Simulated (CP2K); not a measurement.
# Near-edge X-ray absorption of 2-carboxythiophene by TDDFT

Wanted: line positions and strengths at the S L₂,₃ edge of 2-carboxythiophene.

Method: linear-response TDDFT with core-valence separation, all-electron GAPW, in CP2K 2026.2.

## (1) Starting point

Bond lengths: O1–C2 1.223 Å, C2–O3 1.354 Å, C2–C4 1.444 Å, C4–C5 1.384 Å, C5–C6 1.426 Å, C6–C7 1.376 Å, C4–S8 1.715 Å, C7–S8 1.710 Å, O3–H9 0.979 Å, C5–H10 1.084 Å, C6–H11 1.083 Å, C7–H12 1.082 Å. Angles: O1–C2–O3 119.4°, O1–C2–C4 129.1°, O3–C2–C4 111.5°, C2–O3–H9 102.7°, C2–C4–C5 129.5°, C2–C4–S8 119.4°, C5–C4–S8 111.1°, C4–C5–C6 112.6°, C4–C5–H10 123.2°, C6–C5–H10 124.2°, C5–C6–C7 111.9°, C5–C6–H11 124.7°, C7–C6–H11 123.5°, C6–C7–S8 112.0°.

## (2) Relaxing the start structure

The start structure is a rough guess, built from the bonding pattern.

Input file run.inp:

```
&GLOBAL
  PROJECT mol
  RUN_TYPE GEO_OPT
  PRINT_LEVEL LOW
  PREFERRED_DIAG_LIBRARY SCALAPACK
&END GLOBAL
&MOTION
  &GEO_OPT
    OPTIMIZER BFGS
    MAX_ITER 60
    MAX_FORCE 6.0E-4
    MAX_DR 6.0E-3
    RMS_DR 3.0E-3
  &END GEO_OPT
&END MOTION
&FORCE_EVAL
  &DFT
    BASIS_SET_FILE_NAME BASIS_MOLOPT_UZH
    POTENTIAL_FILE_NAME POTENTIAL_UZH
    CHARGE 0
    &MGRID
      CUTOFF 320
      REL_CUTOFF 40
    &END MGRID
    &SCF
      EPS_SCF 1.0E-6
      MAX_SCF 60
    &END SCF
    &XC
      &XC_FUNCTIONAL PBE
      &END XC_FUNCTIONAL
    &END XC
  &END DFT
  &SUBSYS
    &CELL
      ABC 14 14 14
      PERIODIC XYZ
    &END CELL
    &TOPOLOGY
      &CENTER_COORDINATES
      &END CENTER_COORDINATES
    &END TOPOLOGY
    &COORD
      O     2.334200   -1.235400    1.134100
      C     1.754700   -0.491300    0.355900
      O     2.473800    0.225000   -0.540100
      C     0.340300   -0.233700    0.226200
      C    -0.324000    0.605900   -0.650600
      C    -1.737200    0.585200   -0.464600
      C    -2.108800   -0.269200    0.548300
      S    -0.760600   -1.037900    1.265900
      H     3.394200   -0.043500   -0.341100
      H     0.184600    1.209100   -1.394000
      H    -2.443500    1.167300   -1.044200
      H    -3.107800   -0.481400    0.904200
    &END COORD
    &KIND O
      BASIS_SET TZV2P-MOLOPT-PBE-GTH-q6
      POTENTIAL GTH-PBE-q6
    &END KIND
    &KIND C
      BASIS_SET TZV2P-MOLOPT-PBE-GTH-q4
      POTENTIAL GTH-PBE-q4
    &END KIND
    &KIND S
      BASIS_SET TZV2P-MOLOPT-PBE-GTH-q6
      POTENTIAL GTH-PBE-q6
    &END KIND
    &KIND H
      BASIS_SET TZV2P-MOLOPT-PBE-GTH-q1
      POTENTIAL GTH-PBE-q1
    &END KIND
  &END SUBSYS
&END FORCE_EVAL
```

Launch:

```bash
$ OMP_NUM_THREADS=2 cp2k.psmp -i run.inp -o run.out
```

Numbers of over 12 decimals in the logs are rounded to 6 here.

The program printed:

```text
 [... set-up and first SCF ...]
    21 DIIS/Diag.  0.13E-05    1.6     0.00000080       -73.0733040246 -2.84E-14
  *** SCF run converged in    21 steps ***
  Electronic density on regular grids:        -41.9999999984        0.0000000016
  Core density on regular grids:               41.9999999972       -0.0000000028
  Total charge density on r-space grids:       -0.0000000012
  Total charge density g-space grids:          -0.0000000012
  Overlap energy of the core charge distribution:               2.35792e-06
[...]
Total charge density on r-space grids:        0.0000000394
  Total charge density g-space grids:           0.0000000394
  Overlap energy of the core charge distribution:               2.12983e-06
  Self energy of the core charge distribution:               -179.540067
  Core Hamiltonian energy:                                     51.805405
  Hartree energy:                                              73.993451
  Exchange-correlation energy:                                -19.334539
  Total energy:                                               -73.075747
 ENERGY| Total FORCE_EVAL ( QS ) energy [hartree]            -73.075747
```

Run time: 5 min. Hardware: 2 threads of Arm Neoverse V2, shared host; peak memory 1.6 GiB; 8.4 min of CPU time.

The optimisation converged. Bond lengths (Å): O1–C2 1.227, C2–O3 1.381, C2–C4 1.463, C4–C5 1.386, C4–S8 1.729, C5–C6 1.415, C6–C7 1.383, C7–S8 1.710, O–H 0.979, C–H 1.086.

## (3) S L₂,₃ edge, PBEh(45%), aug-cc-pVDZ

One atom of each bonding pattern is excited: S8 (bonded to 2 C).

Input file run.inp:

```
&GLOBAL
  PROJECT mol
  RUN_TYPE ENERGY
  PRINT_LEVEL LOW
  PREFERRED_DIAG_LIBRARY SCALAPACK
&END GLOBAL
&FORCE_EVAL
  &DFT
    BASIS_SET_FILE_NAME EMSL_BASIS_SETS
    POTENTIAL_FILE_NAME POTENTIAL
    AUTO_BASIS RI_XAS MEDIUM
    CHARGE 0
    &MGRID
      CUTOFF 300
      REL_CUTOFF 50
      NGRIDS 5
    &END MGRID
    &QS
      METHOD GAPW
    &END QS
    &POISSON
      PERIODIC NONE
      PSOLVER WAVELET
    &END POISSON
    &SCF
      SCF_GUESS ATOMIC
      EPS_SCF 1.0E-07
      MAX_SCF 60
    &END SCF
    &RELATIVISTIC
      METHOD ZORA
      ZORA_TYPE MP
      TRANSFORMATION ATOM
    &END RELATIVISTIC
    &XC
      &XC_FUNCTIONAL
        &HYB_GGA_XC_PBEH
          _BETA 0.45
        &END HYB_GGA_XC_PBEH
      &END XC_FUNCTIONAL
      &HF
        FRACTION 0.45
        &MEMORY
          MAX_MEMORY 4800
        &END MEMORY
      &END HF
    &END XC
    &XAS_TDP
      &DONOR_STATES
        DEFINE_EXCITED BY_INDEX
        ATOM_LIST 8
        STATE_TYPES 2p
        N_SEARCH 12
        LOCALIZE
      &END DONOR_STATES
      TAMM_DANCOFF T
      N_EXCITED 16
      EXCITATIONS RCS_SINGLET
      EXCITATIONS RCS_TRIPLET
      SOC
      GRID S 150 200
      &KERNEL
        RI_REGION 3
        &XC_FUNCTIONAL
          &HYB_GGA_XC_PBEH
            _BETA 0.45
          &END HYB_GGA_XC_PBEH
        &END XC_FUNCTIONAL
        &EXACT_EXCHANGE
          FRACTION 0.45
        &END EXACT_EXCHANGE
      &END KERNEL
    &END XAS_TDP
    &LOCALIZE
    &END LOCALIZE
  &END DFT
  &SUBSYS
    &CELL
      ABC 15 15 15
      PERIODIC NONE
    &END CELL
    &TOPOLOGY
      &CENTER_COORDINATES
      &END CENTER_COORDINATES
    &END TOPOLOGY
    &COORD
      O     2.267451   -1.246811    1.170780
      C     1.768765   -0.483831    0.348778
      O     2.522869    0.227971   -0.563065
      C     0.335620   -0.222120    0.215823
      C    -0.342884    0.613103   -0.658454
      C    -1.743313    0.580314   -0.460692
      C    -2.105342   -0.280024    0.559730
      S    -0.754674   -1.044496    1.276590
      H     3.448842   -0.025542   -0.370425
      H     0.167470    1.218077   -1.403810
      H    -2.459120    1.161065   -1.038122
      H    -3.105685   -0.497707    0.922867
    &END COORD
    &KIND O
      BASIS_SET aug-cc-pVDZ
      POTENTIAL ALL
    &END KIND
    &KIND C
      BASIS_SET aug-cc-pVDZ
      POTENTIAL ALL
    &END KIND
    &KIND S
      BASIS_SET aug-cc-pVDZ
      POTENTIAL ALL
    &END KIND
    &KIND H
      BASIS_SET aug-cc-pVDZ
      POTENTIAL ALL
    &END KIND
  &END SUBSYS
&END FORCE_EVAL
```

The program printed:

```text
[banner, memory and clock lines left out]
 [... set-up lines ...]
 [... banner ...]
 TOTAL NUMBERS AND MAXIMUM NUMBERS
  Total number of            - Atomic kinds:                                   4
                             - Atoms:                                         12
                             - Shell sets:                                    84
                             - Shells:                                        94
                             - Primitive Cartesian functions:                171
                             - Cartesian basis functions:                    240
                             - Spherical basis functions:                    224
  Maximum angular momentum of the orbital basis functions:                     2
 SCF PARAMETERS         Density guess:                                    ATOMIC
                        max_scf:                                              60
                        max_scf_history:                                       0
                        max_diis:                                              4
                        eps_scf:                                        1.00E-07
                        eps_scf_history:                                0.00E+00
                        eps_diis:                                       1.00E-01
                        eps_eigval:                                     1.00E-05
                        level_shift [a.u.]:                             0.000000
                        Mixing method:                           DIRECT_P_MIXING
                        No outer SCF
 Extrapolation method: initial_guess
 Number of electrons:                                                         66
 Number of occupied orbitals:                                                 33
 Number of molecular orbitals:                                                33
 Number of orbital functions:                                                224
 Number of independent orbital functions:                                    224
 SCF WAVEFUNCTION OPTIMIZATION
  Step     Update method      Time    Convergence         Total energy    Change
     1 P_Mix/Diag. 0.40E+00   24.1     1.96953537      -745.2261488207 -7.45E+02
     2 P_Mix/Diag. 0.40E+00    4.2     1.27805832      -744.0492888788  1.18E+00
     3 P_Mix/Diag. 0.40E+00    4.2     0.82464751      -743.5069166481  5.42E-01
     4 P_Mix/Diag. 0.40E+00    4.2     0.52314755      -743.2428661615  2.64E-01
     5 P_Mix/Diag. 0.40E+00    4.1     0.32923760      -743.1072271995  1.36E-01
     6 P_Mix/Diag. 0.40E+00    4.1     0.20571171      -743.0343221632  7.29E-02
     7 P_Mix/Diag. 0.40E+00    4.1     0.12769786      -742.9937477327  4.06E-02
     8 P_Mix/Diag. 0.40E+00    4.2     0.07875523      -742.9705950452  2.32E-02
     9 DIIS/Diag.  0.12E-02    4.2     0.04796482      -742.9571556096  1.34E-02
    10 DIIS/Diag.  0.14E-03    4.2     0.00028628      -742.9377100777  1.94E-02
    11 DIIS/Diag.  0.48E-04    4.3     0.00043207      -742.9377101513 -7.36E-08
    12 DIIS/Diag.  0.37E-04    4.5     0.00027890      -742.9377101622 -1.09E-08
    13 DIIS/Diag.  0.10E-04    4.5     0.00001383      -742.9377101712 -8.95E-09
    14 DIIS/Diag.  0.11E-04    4.5     0.00000836      -742.9377101712 -6.66E-11
    15 DIIS/Diag.  0.20E-05    4.3     0.00000526      -742.9377101713 -8.52E-11
    16 DIIS/Diag.  0.87E-06    4.3     0.00000101      -742.9377101713 -4.66E-12
    17 DIIS/Diag.  0.56E-06    4.3     0.00000046      -742.9377101713 -3.41E-13
    18 DIIS/Diag.  0.22E-06    4.3     0.00000026      -742.9377101713  1.14E-13
    19 DIIS/Diag.  0.19E-06    4.3     0.00000013      -742.9377101713 -2.27E-13
    20 DIIS/Diag.  0.60E-07    4.3     0.00000004      -742.9377101713 -6.82E-13
  *** SCF run converged in    20 steps ***
  Electronic density on regular grids:        -46.0748875778       19.9251124222
  Core density on regular grids:               66.0000000000       -0.0000000000
  Hard and soft densities (Lebedev):         -301.5879210645     -281.6628092467
  Total Rho_soft + Rho1_hard - Rho1_soft      -65.9999993956
  Total charge density (r-space):               0.0000006044
  Total Rho_soft + Rho0_soft (g-space):         0.0000006878
  Overlap energy of the core charge distribution:               8.46172e-06
  Self energy of the core charge distribution:               -468.969362
  Core Hamiltonian energy:                                   -278.045982
  Hartree energy:                                             149.676790
  Exchange-correlation energy:                                -13.455919
  Hartree-Fock Exchange energy:                               -30.946129
  GAPW| Exc from hard and soft atomic rho1:                   -26.573024
  GAPW| local Eh = 1 center integrals:                        -74.624092
  Total energy:                                              -742.937710
  !===========================================================================!
  !                              XAS TDP                                      !
  !    Starting TDDFPT driven X-rays absorption spectroscopy calculations     !
  !===========================================================================!
  # Create and initialize the XAS_TDP environment
 LOCALIZE| The spread relative to a set of orbitals is computed
 LOCALIZE| Orbitals to be localized: Those with index between          1 and       12
 LOCALIZE| Spread defined by the Berry phase operator
 LOCALIZE| Optimal unitary transformation generated by Jacobi algorithm
  XAS_TDP| Reference calculation: Restricted Closed-Shell Kohn-Sham
  XAS_TDP| Tamm-Dancoff Approximation (TDA): On
  XAS_TDP| Transition Dipole Representation: VELOCITY
  XAS_TDP| EPS_PGF_XAS: 1.0E-05 (= EPS_PGF_ORB)
  XAS_TDP| EPS_FILTER: 1.0E-10
  XAS_TDP| Radial Grid(s) Info: Kind,  na,  nr
                                   S, 150, 200
  XAS_TDP| RI Region's Radius:  3.00 Ang
  XAS_TDP| XC Kernel Functional(s) used for the kernel:
 [... set-up lines ...]
  XAS_TDP| Exact Exchange Kernel: Yes
  EXACT_EXCHANGE| Scale: 0.450
  EXACT_EXCHANGE| Potential : Coulomb
  EXACT_EXCHANGE| EPS_SCREENING: 1.0E-08
  XAS_TDP| Overlap matrix occupation:  1.00
  # Localizing core orbitals for better identification
    Spread Functional     sum_in -w_i ln(|z_in|^2)    sum_in w_i(1-|z_in|^2)
                          sum_in w_i(1-|z_in|^2)/n
    Initial Spread (Berry) :                 1.6504809871        1.6476863339
                                             0.1373071945
    Localization by iterative Jacobi rotation
    Localization  for spin   1 converged in   2154 iterations
    Spread Functional     sum_in -w_i ln(|z_in|^2)    sum_in w_i(1-|z_in|^2)
                          sum_in w_i(1-|z_in|^2)/n
    Total Spread (Berry) :                   1.4076348687        1.4058869873
                                             0.1171572489
  # Diagonalize localized MOs wrt the KS matrix in the subspace of each excited
    atom for better donor state identification.
  # Assign the relevant subset of the   12  lowest energy MOs to excited atoms
                    Associated    Associated        Distance to   MO spread (Ang^2)
  Spin  MO index    atom index     atom kind    MO center (Ang)   -w_i ln(|z_ij|^2)
     1         1             8             S          5.932E-06           3.569E-03
     1         9             8             S          2.023E-03           7.648E-02
     1        10             8             S          9.375E-05           6.827E-02
     1        11             8             S          1.941E-03           6.819E-02
     1        12             8             S          4.092E-05           6.807E-02
  # Integrating the xc kernel on the atomic grids ...
      Excited atom, natoms in RI_REGION:
                 8                    7
  # Computing the RI 3-center Coulomb integrals ...
  # Computing the RI 3-center Exchange integrals for batch    1(/   1) of 1 atoms of kind: S
  # Start of calculations for donor state of type 2p for atom   8 of kind S
    The following localized MO(s) have been associated with the donor state(s)
    based on the overlap with the components of a minimal STO basis:
                                             Spin   MO index     overlap(sum)
                                                1         10          1.51404
                                                1         11          1.47775
                                                1         12          1.14549
    The next best overlap for spin 1 is 0.02240 for MO with index    9
    Mulliken population analysis retricted to the associated MO(s) yields:
                                                  Spin  MO index     charge
                                                     1        10      1.004
                                                     1        11      1.003
                                                     1        12      1.000
    Calculations done:
    First singlet XAS excitation energy (eV):                164.143345
    First triplet XAS excitation energy (eV):                163.930714
    First SOC XAS excitation energy (eV):                    163.599899
  !===========================================================================!
  !     End of TDDFPT driven X-rays absorption spectroscopy calculations      !
  !===========================================================================!
 ENERGY| Total FORCE_EVAL ( QS ) energy [hartree]           -742.937710
```

It took 1.9 min on 2 threads; peak memory 3 GiB.

224 basis functions. The leading line of an atom is its first one with 35 % of the strongest within 2.5 eV of its lowest line over the strength cut. The first lines with a strength over 0.0003, states within 0.01 eV together:

```csv
atom,energy (eV),states,"strength, one atom"
S8 (bonded to 2 C),164.66,2,0.0022
,164.86,3,0.0008
,165.06,1,0.0014
,165.74,2,0.0018
,166.08,1,0.0038
,166.70,1,0.0009
,166.87,2,0.0095
```

Broadened with Gaussians of full width 0.5 eV, alike atoms added (oscillator strength per eV; rows of zeros left out):

```csv
E (eV),sum
163.75,0.001
164.25,0.001
164.50,0.004
164.75,0.006
165.00,0.005
165.25,0.002
165.50,0.002
165.75,0.005
166.00,0.008
166.25,0.006
166.50,0.006
166.75,0.020
167.00,0.022
167.25,0.008
167.50,0.003
167.75,0.013
168.00,0.022
168.25,0.013
168.50,0.006
168.75,0.007
169.00,0.006
169.25,0.004
169.50,0.003
169.75,0.004
170.00,0.004
170.25,0.002
170.50,0.002
```

## (4) GW2X correction, S L₂,₃ edge

Changed: GW2X switched on. The orbitals of the earlier run with this functional and basis are copied in, so most of the SCF is skipped.

Edit run.inp of step 3 so:

```diff
@@ -25,3 +25,3 @@
     &SCF
-      SCF_GUESS ATOMIC
+      SCF_GUESS RESTART
       EPS_SCF 1.0E-07
@@ -72,2 +72,4 @@
       &END KERNEL
+      &GW2X
+      &END GW2X
     &END XAS_TDP
```

The program printed:

```text
 [... SCF ...]
 Total energy:                                              -742.937710
 [...]
  # Start of calculations for donor state of type 2p for atom   8 of kind S
    The following localized MO(s) have been associated with the donor state(s)
    based on the overlap with the components of a minimal STO basis:
                                             Spin   MO index     overlap(sum)
                                                1         10          1.51404
                                                1         11          1.47775
                                                1         12          1.14549
    The next best overlap for spin 1 is 0.02240 for MO with index    9
    Mulliken population analysis retricted to the associated MO(s) yields:
                                                  Spin  MO index     charge
                                                     1        10      1.004
                                                     1        11      1.003
                                                     1        12      1.000
    - GW2X correction for donor MO with spin  1 and MO index   10:
                             iteration                convergence (eV)
                                     1                        9.141751
                                     2                        1.201166
                                     3                        0.009047
      Final GW2X shift for this donor MO (eV):   2.871803
    - GW2X correction for donor MO with spin  1 and MO index   11:
                             iteration                convergence (eV)
                                     1                        9.146885
[...]
Final GW2X shift for this donor MO (eV):   2.937050
    - GW2X correction for donor MO with spin  1 and MO index   12:
                             iteration                convergence (eV)
[...]
2                        1.216838
                                     3                        0.009113
      Final GW2X shift for this donor MO (eV):   2.933440
    Calculations done:
    First singlet XAS excitation energy (eV):                167.075425
    First triplet XAS excitation energy (eV):                166.863538
    First SOC XAS excitation energy (eV):                    166.528297
    Ionization potentials for XPS (GW2X + SOC):              172.674875
                                                             171.625401
                                                             171.537901
  !===========================================================================!
  !     End of TDDFPT driven X-rays absorption spectroscopy calculations      !
  !===========================================================================!
 ENERGY| Total FORCE_EVAL ( QS ) energy [hartree]           -740.731814
```

Run time: 38 s. Hardware: 2 threads; peak memory 3.1 GiB; 66 s of CPU time.

The closing ENERGY line (-740.732 Ha) differs from the SCF total energy (-742.938 Ha); it is printed after the GW2X step and isn't used here.

The lowest line over the strength cut lies at 167.59 eV, against 164.66 eV (PBEh(45%), aug-cc-pVDZ).

Core ionisation energies at this level: S8 171.54/171.63/172.67 eV; the 2p½ level lies 1.09 eV above the 2p3/2 pair.

(Part 1 of 2 ends here.)

[Banner, clock and machine lines of the logs are left out without a mark of their own.]

[Logs are printed without paths, hosts, clocks, repeated set-up lines and the standing remarks that a program may print on its own settings, such as how far it seeks lower states.]

[Hosts, paths, dates, database ids (printed as entryN), source tags and the programs' standing remarks are cut or masked in the printed files.]
